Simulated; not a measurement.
# A GaSb/InP heterostructure: alignment and tunnelling

Is the second crystal in GaSb/InP a barrier for electrons, for holes, or both? The lead is GaSb zinc blende(001) and the layer set into it InP zinc blende(001), on a common net of side 4.306 Å (-2.1 % and +2.2 % against typed lattice constants near PBE's). Layer spacings come from each crystal relaxed along the normal on that net, and the joins take bond lengths estimated from both crystals. The first steps treat the bulk crystals alone. r2SCAN has lattice constants of its own, so the true strain differs.

Main program and level: unnamed code; r2SCAN DFT, plane waves, PAW files, in the first sound run; inputs show where later runs differ.

### 1. The starting structure

It takes space group I-4m2 (No. 119, tetragonal). Conventional cell: a = 4.306 Å, b = 4.306 Å, c = 5.869 Å, α = 90.00°, β = 90.00°, γ = 90.00°. Nearest to In lie 4 P at 2.61 Å. P has 4 In at 2.61 Å nearest. Farther neighbours are not listed.

Structure file:

```cif
data_structure
_symmetry_space_group_name_H-M 'I-4m2'
_symmetry_Int_Tables_number 119
_cell_length_a 4.3060
_cell_length_b 4.3060
_cell_length_c 5.8693
_cell_angle_alpha 90.000
_cell_angle_beta 90.000
_cell_angle_gamma 90.000
_cell_volume 108.83
loop_
_atom_site_label
_atom_site_type_symbol
_atom_site_symmetry_multiplicity
_atom_site_Wyckoff_symbol
_atom_site_fract_x
_atom_site_fract_y
_atom_site_fract_z
_atom_site_occupancy
In1 In 2 a 0.00000 0.00000 0.00000 1
P1 P 2 d 0.00000 0.50000 0.75000 1
```

### 2. Relaxing along the normal, strain 0.0217, crystal InP zinc blende(001)

The crystal is held to the common net and relaxed along the normal.

Contents of input.yaml:

```yaml
crystal:
  lattice:
    - [4.306, 0.0, 0.0]
    - [0.0, 4.306, 0.0]
    - [0.0, 0.0, 5.8692774803]
  atoms:
    - { symbol: In, position: [0.0, 0.0, 0.0] }
    - { symbol: P, position: [0.5, 0.0, 0.25] }
    - { symbol: In, position: [0.5, 0.5, 0.5] }
    - { symbol: P, position: [0.0, 0.5, 0.75] }
kpoints:
  mp_grid: { grid: [6, 6, 4] }
scf:
  occupations: { method: fixed }
  max_iter: 120
hamiltonian:
  xc: r2scan
output: {}
relax:
  f_tol: 0.01
  max_steps: 40
  cell: { fix: [a, b, angles] }
```

Started as:

```console
dft run input.yaml --threads 4 --pin off --max-ram 10240MiB --backend cpu --events-out ev --progress --plain --runs-dir out
```

Numbers of over 12 decimals in the logs are rounded to 6 here.

The log of the run:

```text
Engine: dft, aarch64-unknown-linux-gnu
Pseudopotentials: kind: paw
Pseudopotential: In, paw, valence charge 13, recommended cutoff 500 eV (meta_gga), In.paw
Pseudopotential: P, paw, valence charge 5, recommended cutoff 500 eV (meta_gga), P.paw
Functional definition: r2SCAN
  parameter k0 = 0.174
  parameter k1 = 0.065
  parameter a1 = 4.9479
  exchange = r2scan_x(k0 = k0, k1 = k1, a1 = a1)
  correlation = r2scan_c
Crystal: 4 atoms, lattice volume = 108.826 Å³
Basis set: ecut = 500 eV, 2781 PW (Γ), exchange–correlation on 128×128×180 points (64 copies of the dense FFT grid, shifted against one another)
Bands: 22, of which v1, the nominal top of the filled ones, is band 18 counted from 1 (17 counted from 0)
Symmetry: 16 space group operations
Space group: I-4m2 (ITA 119), of the structure as read, at distance tolerance 4.8e-5 Å
k-points: 30 of 144 (time reversal used)
Non-local potential: In, projectors of the file, l = 0: 2, l = 1: 2, l = 2: 2, l = 3: 2
Non-local potential: P, projectors of the file, l = 0: 2, l = 1: 2, l = 2: 2
PAW form: soft (Blöchl's): semilocal exchange-correlation on the pseudo side does not see the compensation charge
PAW frozen core: In, regenerated for the run's functional (the file was generated under x = pbe(κ = 0.804, μ = 0.219515), c = pbe(β = 0.066725))
PAW frozen core: P, regenerated for the run's functional (the file was generated under x = pbe(κ = 0.804, μ = 0.219515), c = pbe(β = 0.066725))
PAW one-centre angular grid: In, 590 points (default); XC on 289 of its mesh's 2783 points in the sphere
PAW one-centre angular grid: P, 302 points (default); XC on 160 Gauss nodes
Initial density: superposition of atomic densities (neutral atoms: chi_scale 0, normalization atom), corrected by the library's trained network
Initial wavefunctions: pseudopotential atomic-orbital guess
Functional: x = r2scan, c = r2scan; τ floored in thin density (d = 2e-4 eV/Å³)
SCF iter   1: F=—  HF=-12743.387335 eV  |F-HF|=—  |Δ(HF+E_count)|=         —  Δρ=6.56e-3  dr2=3.66e-2  dr2_τ=1.68e-2  ethr=1.77e-3  ⟨swp⟩=4.9  Hψ=2965  notcnv=0  defer=57
preconditioner: auto → Resta (q_TF=auto, 2.269 Å⁻¹)  ε∞=3.4  [insulator: Δε(μ)=0.537 eV  Ē_g=13.768 eV  n_scr=20 (ndim 8)  ℏωp=21.4 eV  f_vac=0.033  ε∞_Penn≈3.4]
SCF iter   2: F=—  HF=-12743.395919 eV  |F-HF|=—  |Δ(HF+E_count)|=   8.58e-3  Δρ=2.46e-3  dr2=4.55e-3  dr2_τ=2.09e-4  ethr=1.02e-4  ⟨swp⟩=2.5  Hψ=1528  notcnv=0  defer=60
SCF iter   3: F=—  HF=-12743.396204 eV  |F-HF|=—  |Δ(HF+E_count)|=   2.85e-4  Δρ=9.03e-4  dr2=7.99e-4  dr2_τ=1.49e-5  ethr=1.26e-5  ⟨swp⟩=2.5  Hψ=906  notcnv=0  defer=60
SCF iter   4: F=—  HF=-12743.396363 eV  |F-HF|=—  |Δ(HF+E_count)|=   1.59e-4  Δρ=1.17e-4  dr2=2.07e-5  dr2_τ=5.41e-7  ethr=2.22e-6  ⟨swp⟩=2.5  Hψ=985  notcnv=0  defer=60
SCF iter   5: F=—  HF=-12743.396366 eV  |F-HF|=—  |Δ(HF+E_count)|=   3.56e-6  Δρ=2.94e-5  dr2=8.93e-7  dr2_τ=2.95e-8  ethr=5.75e-8  ⟨swp⟩=2.0  Hψ=1191  notcnv=0  defer=56
SCF iter   6: F=-12743.396366 eV  HF=-12743.396366 eV  |F-HF|=3.78e-9  |Δ(HF+E_count)|=   1.81e-7  Δρ=4.22e-6  dr2=3.07e-8  dr2_τ=1.81e-9  ethr=2.78e-10  ⟨swp⟩=5.9  Hψ=2685  notcnv=0
SCF 1 converged in 6 iterations: F = -12743.396366 eV  dr2 = 3.07e-8
  greatest PAW one-centre occupation: 0.981 electrons in one spin orbital (limit 2), on the In atom at site 2 (counted from 0), in its partial waves of l = 2
relax step   1: F+E_penalty+E_count = -12743.39636631 eV  Δ(F+E_penalty+E_count) = +0.000e0 eV  max|allowed force component| = 4.857e-17 eV/Å  Δτ_max = 0.0000 Å  P = -3.324 GPa  Ω = 108.826 Å³  fix = [a, b, alpha, beta, gamma]  reactions: a -3.828, b -3.828 GPa  (6 SCF iters, dr2 threshold 1.00e-7 eV, accepted)
Crystal: 4 atoms, lattice volume = 105.133 Å³
Basis set: ecut = 500 eV, 2637 PW (Γ), exchange–correlation on 128×128×180 points (64 copies of the dense FFT grid, shifted against one another)
Initial density: handed on by an earlier stage of this run
Initial wavefunctions: those handed on with the density
iter 1 solved again at ethr=8.23e-6 eV; its pass at ethr=3.10e-3 eV (dr2=2.96e-3 eV) is discarded
SCF iter   1: F=—  HF=-12743.361624 eV  |F-HF|=—  |Δ(HF+E_count)|=         —  Δρ=1.42e-3  dr2=2.85e-3  dr2_τ=1.89e-2  ethr=8.23e-6  ⟨swp⟩=3.0  Hψ=3841  notcnv=0  defer=30
automatic band count: iteration 1 solves 21 bands in place of 22: the levels show a gap, and the empty bands left out lie too high to hold charge; the band table lists the bands solved (type scf.n_extra_bands for more)
preconditioner: auto → Resta (q_TF=auto, 2.282 Å⁻¹)  ε∞=3.6  [insulator: Δε(μ)=0.660 eV  Ē_g=13.511 eV  n_scr=20 (ndim 8)  ℏωp=21.7 eV  f_vac=0.013  ε∞_Penn≈3.6]
SCF iter   2: F=—  HF=-12743.418871 eV  |F-HF|=—  |Δ(HF+E_count)|=   5.72e-2  Δρ=1.34e-3  dr2=2.92e-3  dr2_τ=2.18e-5  ethr=7.91e-6  ⟨swp⟩=4.0  Hψ=1362  notcnv=0  defer=30
SCF iter   3: F=—  HF=-12743.418862 eV  |F-HF|=—  |Δ(HF+E_count)|=   9.01e-6  Δρ=6.28e-4  dr2=5.44e-4  dr2_τ=8.84e-6  ethr=7.91e-6  ⟨swp⟩=2.0  Hψ=847  notcnv=0  defer=30
SCF iter   4: F=—  HF=-12743.419067 eV  |F-HF|=—  |Δ(HF+E_count)|=   2.05e-4  Δρ=1.49e-4  dr2=2.30e-5  dr2_τ=3.63e-7  ethr=1.51e-6  ⟨swp⟩=2.5  Hψ=1192  notcnv=0  defer=30
SCF iter   5: F=—  HF=-12743.419077 eV  |F-HF|=—  |Δ(HF+E_count)|=   1.01e-5  Δρ=8.15e-5  dr2=1.23e-5  dr2_τ=1.28e-7  ethr=6.39e-8  ⟨swp⟩=2.8  Hψ=1194  notcnv=0  defer=28
SCF iter   6: F=—  HF=-12743.419076 eV  |F-HF|=—  |Δ(HF+E_count)|=   1.09e-6  Δρ=5.57e-5  dr2=4.48e-6  dr2_τ=4.48e-8  ethr=3.42e-8  ⟨swp⟩=2.0  Hψ=852  notcnv=0  defer=28
SCF iter   7: F=—  HF=-12743.419076 eV  |F-HF|=—  |Δ(HF+E_count)|=   2.04e-7  Δρ=2.93e-5  dr2=1.38e-6  dr2_τ=1.18e-8  ethr=1.24e-8  ⟨swp⟩=1.1  Hψ=635  notcnv=0  defer=27
SCF iter   8: F=-12743.419076 eV  HF=-12743.419076 eV  |F-HF|=5.98e-8  |Δ(HF+E_count)|=   5.57e-8  Δρ=1.04e-5  dr2=1.74e-7  dr2_τ=2.21e-9  ethr=1.11e-9  ⟨swp⟩=3.6  Hψ=2478  notcnv=0
SCF 2 converged in 8 iterations: F = -12743.419076 eV  dr2 = 1.74e-7
relax step   2: F+E_penalty+E_count = -12743.41907600 eV  Δ(F+E_penalty+E_count) = -2.271e-2 eV  max|allowed force component| = 1.995e-16 eV/Å  Δτ_max = 0.0000 Å  P = -1.429 GPa  Ω = 105.133 Å³  energy of the carried Pulay correction = +3.218e-4 eV  fix = [a, b, alpha, beta, gamma]  reactions: a -2.343, b -2.343 GPa  (8 SCF iters, dr2 threshold 4.00e-7 eV, accepted)
Crystal: 4 atoms, lattice volume = 105.676 Å³
Basis set: ecut = 500 eV, 2685 PW (Γ), exchange–correlation on 128×128×180 points (64 copies of the dense FFT grid, shifted against one another)
iter 1 solved again at ethr=2.30e-7 eV; its pass at ethr=3.10e-3 eV (dr2=8.29e-5 eV) is discarded
SCF iter   1: F=—  HF=-12743.418380 eV  |F-HF|=—  |Δ(HF+E_count)|=         —  Δρ=2.10e-4  dr2=6.20e-5  dr2_τ=4.30e-4  ethr=2.30e-7  ⟨swp⟩=3.2  Hψ=3672  notcnv=0  defer=30
automatic band count: iteration 1 solves 21 bands in place of 22: the levels show a gap, and the empty bands left out lie too high to hold charge; the band table lists the bands solved (type scf.n_extra_bands for more)
preconditioner: auto → Resta (q_TF=auto, 2.280 Å⁻¹)  ε∞=3.6  [insulator: Δε(μ)=0.678 eV  Ē_g=13.496 eV  n_scr=20 (ndim 8)  ℏωp=21.7 eV  f_vac=0.018  ε∞_Penn≈3.6]
SCF iter   2: F=—  HF=-12743.419684 eV  |F-HF|=—  |Δ(HF+E_count)|=   1.30e-3  Δρ=2.14e-4  dr2=7.49e-5  dr2_τ=5.32e-7  ethr=1.72e-7  ⟨swp⟩=2.3  Hψ=1244  notcnv=0  defer=30
SCF iter   3: F=—  HF=-12743.419682 eV  |F-HF|=—  |Δ(HF+E_count)|=   1.81e-6  Δρ=8.72e-5  dr2=1.01e-5  dr2_τ=2.89e-7  ethr=1.72e-7  ⟨swp⟩=2.0  Hψ=844  notcnv=0  defer=30
SCF iter   4: F=—  HF=-12743.419687 eV  |F-HF|=—  |Δ(HF+E_count)|=   4.59e-6  Δρ=3.23e-5  dr2=1.14e-6  dr2_τ=1.48e-8  ethr=2.79e-8  ⟨swp⟩=2.3  Hψ=1086  notcnv=0  defer=30
SCF iter   5: F=—  HF=-12743.419687 eV  |F-HF|=—  |Δ(HF+E_count)|=   1.67e-7  Δρ=1.81e-5  dr2=5.90e-7  dr2_τ=5.35e-9  ethr=1.11e-9  ⟨swp⟩=5.0  Hψ=2401  notcnv=0
SCF iter   6: F=-12743.419687 eV  HF=-12743.419687 eV  |F-HF|=8.35e-8  |Δ(HF+E_count)|=   5.56e-8  Δρ=1.25e-5  dr2=2.29e-7  dr2_τ=1.97e-9  ethr=1.11e-9  ⟨swp⟩=4.8  Hψ=2120  notcnv=0
SCF 3 converged in 6 iterations: F = -12743.419687 eV  dr2 = 2.29e-7
relax step   3: F+E_penalty+E_count = -12743.41968698 eV  Δ(F+E_penalty+E_count) = -6.110e-4 eV  max|allowed force component| = 2.333e-16 eV/Å  Δτ_max = 0.0000 Å  P = -1.727 GPa  Ω = 105.676 Å³  energy of the carried Pulay correction = +2.738e-4 eV  fix = [a, b, alpha, beta, gamma]  reactions: a -2.586, b -2.586 GPa  (6 SCF iters, dr2 threshold 3.98e-7 eV, accepted)
Initial wavefunctions: pseudopotential atomic-orbital guess (no wavefunctions were taken with the density)
iter 1 solved again at ethr=3.51e-7 eV; its pass at ethr=3.10e-3 eV (dr2=1.26e-4 eV) is discarded
SCF iter   1: F=—  HF=-12743.419452 eV  |F-HF|=—  |Δ(HF+E_count)|=         —  Δρ=2.56e-5  dr2=3.20e-7  dr2_τ=3.96e-7  ethr=3.51e-7  ⟨swp⟩=3.3  Hψ=4948  notcnv=0  defer=60
preconditioner: auto → Resta (q_TF=auto, 2.280 Å⁻¹)  ε∞=3.5  [insulator: Δε(μ)=0.674 eV  Ē_g=13.790 eV  n_scr=20 (ndim 8)  ℏωp=21.7 eV  f_vac=0.017  ε∞_Penn≈3.5]
SCF iter   2: F=—  HF=-12743.419453 eV  |F-HF|=—  |Δ(HF+E_count)|=   1.09e-6  Δρ=1.24e-5  dr2=5.64e-8  dr2_τ=1.55e-8  ethr=8.90e-10  ⟨swp⟩=2.8  Hψ=1286  notcnv=0  defer=54
SCF iter   3: F=—  HF=-12743.419453 eV  |F-HF|=—  |Δ(HF+E_count)|=   1.28e-7  Δρ=2.42e-6  dr2=3.33e-9  dr2_τ=4.60e-10  ethr=1.57e-10  ⟨swp⟩=3.0  Hψ=1316  notcnv=0  defer=54
SCF iter   4: F=—  HF=-12743.419454 eV  |F-HF|=—  |Δ(HF+E_count)|=   4.98e-9  Δρ=4.20e-7  dr2=1.47e-10  dr2_τ=2.45e-11  ethr=9.25e-12  ⟨swp⟩=2.6  Hψ=1310  notcnv=0  defer=54
SCF iter   5: F=-12743.419454 eV  HF=-12743.419454 eV  |F-HF|=9.09e-12  |Δ(HF+E_count)|=  1.09e-10  Δρ=1.10e-7  dr2=1.01e-11  dr2_τ=6.36e-13  ethr=1.00e-12  ⟨swp⟩=5.6  Hψ=2631  notcnv=0
SCF 4 converged in 5 iterations: F = -12743.419454 eV  dr2 = 1.01e-11
relax step   4: F+E_penalty+E_count = -12743.41945350 eV  Δ(F+E_penalty+E_count) = +2.335e-4 eV  max|allowed force component| = 2.429e-16 eV/Å  Δτ_max = 0.0000 Å  P = -1.729 GPa  Ω = 105.676 Å³  fix = [a, b, alpha, beta, gamma]  reactions: a -2.587, b -2.587 GPa  stress off target by 1.36e-2 GPa on what of the cell is left free  SCF on the basis re-selected at this cell (its energy is not comparable with the rows above)  (5 SCF iters)
basis re-selected at this cell: Δ(F+E_penalty+E_count) = +2.335e-4 eV, ΔP = -0.002 GPa vs the last step (what re-selecting the basis moved, of the pressure what is left beyond the Pulay correction that the steps carried, after the strain that the cell walked since its last selection, with what the two solves' SCF thresholds leave and, on support functions, any second-order correction that the steps lacked; it is no m [...]
SCF converged after 5 iterations
Free energy (F): -12743.419454 eV
Harris-Foulkes:  -12743.419454 eV  (|F-HF|=9.09e-12)
Internal energy: -12743.419454 eV  (E = F + TS)
E sigma→0 (E₀):  -12743.419454 eV
Fermi energy:    6.401796 eV
--- Per-component energies (eV) ---
  E_band       = -141.052711
  E_kinetic    = 623.593727
  E_local      = -2855.327120  (includes V_loc(G=0)·N_el)
  E_nonlocal   = 802.834001
  E_hartree    = 1126.445203
  E_xc         = -516.692358
  E_vxc        = -340.654877  (∫ρ·V_xc dr)
  E_paw        = -9522.706638  (= ΣΔE_a)
  E_vpaw       = -644.780053  (= ΣTr[D̂ρ^β])
  E_aug_tail   = 0.000016  (compensation charges beyond the density's cutoff)
  E_vtau       = 20.391025  (kinetic-family band-sum trace: ∫τ·v_τ [+ j·A + Jᵃ·Aᵃ] dr)
  E_ewald      = -2403.315692
  E_core_change = 1.749407  (= ΣΔE_core)
  E_smearing   = -0.000000  (= −TS)
  E_closure    = 0.000000  (closes the sum)
  Σ components = -12743.419454   (vs F -12743.419454, Δ=0.00e0)
--- Forces (eV/Å), atoms counted from 1 ---
  atom   1  In    -0.00000000     0.00000000     0.00000000
  atom   2  P      0.00000000    -0.00000000    -0.00000000
  atom   3  In    -0.00000000     0.00000000     0.00000000
  atom   4  P      0.00000000    -0.00000000    -0.00000000
  max |Σ_I F_I| component: 1.11e-16 eV/Å
--- Stress (GPa, compression-positive) ---
       -2.587099       0.000000       0.000000
        0.000000      -2.587099       0.000000
        0.000000       0.000000      -0.013615
  P = ⅓ Tr σ = -1.7293 GPa (-17.293 kbar)
--- Relaxed structure (3 steps of the walk, 3 accepted, 1 SCFs on fresh bases) ---
  F+E_penalty+E_count = -12743.41945350 eV   max|allowed force component| = 2.429e-16 eV/Å   (the final SCF, on the basis selected at the relaxed cell)
  cell:  # Å, volume = 105.6758 Å³
    - [4.306, 0.0, 0]
    - [0.0, 4.306, 0]
    - [0, 0, 5.699381]
  atoms:
    - { symbol: In, position: [0, 0, 0] }
    - { symbol: P, position: [0.5, 0, 0.25] }
    - { symbol: In, position: [0.5, 0.5, 0.5] }
    - { symbol: P, position: [0, 0.5, 0.75] }
```

The job ended after 12 s (4 threads of Arm Neoverse V2, shared host; peak memory 0.56 GiB).

Relaxation path:

```csv
step,energy less that of the first step (eV),largest force component (eV/Å),pressure (GPa),volume (Å³)
1,0.0000,0.0000,-3.32,108.83
2,-0.0227,0.0000,-1.43,105.13
3,-0.0233,0.0000,-1.73,105.68
4*,-0.0231,0.0000,-1.73,105.68
```

Relaxation steps marked * repeat the geometry before them on a plane-wave basis chosen anew for their cell, so energy and pressure can jump there.

Forces are held to the 16 operations that the run works with; a distortion that breaks them can't arise in this run.

```
conventional cell, symmetrised  before  after  change
                         a (Å)   4.306  4.306  +0.0 %
                         b (Å)   4.306  4.306  +0.0 %
                         c (Å)   5.869  5.699  -2.9 %
              volume (Å³/atom)   27.21  26.42  -2.9 %
```

Final coordinates:

```xyz
4
Lattice="4.3060 0.0000 0.0000 0.0000 4.3060 0.0000 0.0000 0.0000 5.6994" Properties=species:S:1:pos:R:3 pbc="T T T"
In    0.0000    0.0000    0.0000
P     2.1530    0.0000    1.4248
In    2.1530    2.1530    2.8497
P     0.0000    2.1530    4.2745
```

Numbers from this step:

```yaml
free_energy: -12743.4195 eV
fermi_energy: 6.402 eV
pressure: -1.729 GPa
```

### 3. The bulk crystal and its band edges, strain 0.0217, crystal InP zinc blende(001)

The band edges of this cell are searched, off the mesh as well.

Changes to input.yaml since step 2:

```diff
@@ -4,3 +4,3 @@
     - [0.0, 4.306, 0.0]
-    - [0.0, 0.0, 5.8692774803]
+    - [0.0, 0.0, 5.6993808006]
   atoms:
@@ -12,2 +12,3 @@
   mp_grid: { grid: [6, 6, 4] }
+  band_path: { path: [VBM, CBM], npoints: 24 }
 scf:
@@ -17,6 +18,7 @@
   xc: r2scan
-output: {}
-relax:
-  f_tol: 0.01
-  max_steps: 40
-  cell: { fix: [a, b, angles] }
+output:
+  eigenvalues: true
+checkpoint:
+  write: InP.run
+  compress: false
+  write_wavefunctions: false
```

The log of the run:

```text
[...]
Crystal: 4 atoms, lattice volume = 105.676 Å³
Basis set: ecut = 500 eV, 2685 PW (Γ), exchange–correlation on 128×128×180 points (64 copies of the dense FFT grid, shifted against one another)
Bands: 22, of which v1, the nominal top of the filled ones, is band 18 counted from 1 (17 counted from 0)
Symmetry: 16 space group operations
[...]
k-points: 30 of 144 (time reversal used)
[...]
SCF iter   1: F=—  HF=-12743.408325 eV  |F-HF|=—  |Δ(HF+E_count)|=         —  Δρ=6.66e-3  dr2=3.59e-2  dr2_τ=1.86e-2  ethr=1.77e-3  ⟨swp⟩=5.0  Hψ=2965  notcnv=0  defer=55
[...]
SCF iter   6: F=-12743.419453 eV  HF=-12743.419453 eV  |F-HF|=2.19e-9  |Δ(HF+E_count)|=   1.76e-7  Δρ=4.17e-6  dr2=2.81e-8  dr2_τ=1.57e-9  ethr=2.78e-10  ⟨swp⟩=8.3  Hψ=3314  notcnv=0
SCF 1 converged in 6 iterations: F = -12743.419453 eV  dr2 = 2.81e-8
[...]
NSCF: frozen V_eff on 40 k-points
[...]
SCF converged after 6 iterations
Free energy (F): -12743.419453 eV
[...]
Internal energy: -12743.419453 eV  (E = F + TS)
E sigma→0 (E₀):  -12743.419453 eV
Fermi energy:    6.401845 eV
[...]
--- Band table (eV; the first three rows and the last of 30) ---
  k-point 0: bands = [... 14 lower, 3.7381, 6.1192, 6.1192, 6.4018, 7.0762, 8.0829, 8.3425, 10.5869]
  k-point 1: bands = [... 14 lower, 3.9920, 4.8354, 5.6091, 5.6091, 8.1267, 8.5874, 8.9272, 9.8786]
  k-point 2: bands = [... 14 lower, 4.6931, 4.6931, 4.6931, 4.6931, 8.6911, 8.6911, 9.6540, 9.6540]
  k-point 29: bands = [... 14 lower, 3.3753, 3.3753, 3.4366, 3.4366, 11.0825, 11.0825, 11.1062, 11.1062]
```

The job ended after 10 s (4 threads; peak memory 0.52 GiB).

This step gave:

* gap on the k-mesh: 0.6743 eV
* gap on path: 0.6743 eV, by band count; negative where bands overlap
* edge places on path: 0, 0 1/A along the path

Levels at VBM (eV): -5.57, -2.66, -2.66, -0.28, -0.28, 0.00, 0.67, 1.68, 1.94, 4.18.

The searched edges give 0.674 eV, as on the mesh.

(Continued in part 2 of 4.)

[Logs are printed without paths, hosts, clocks, repeated set-up lines and the standing remarks that a program may print on its own settings, such as how far it seeks lower states.]

[Hosts, paths, dates, database ids (printed as entryN), source tags and the programs' standing remarks are cut or masked in the printed files.]
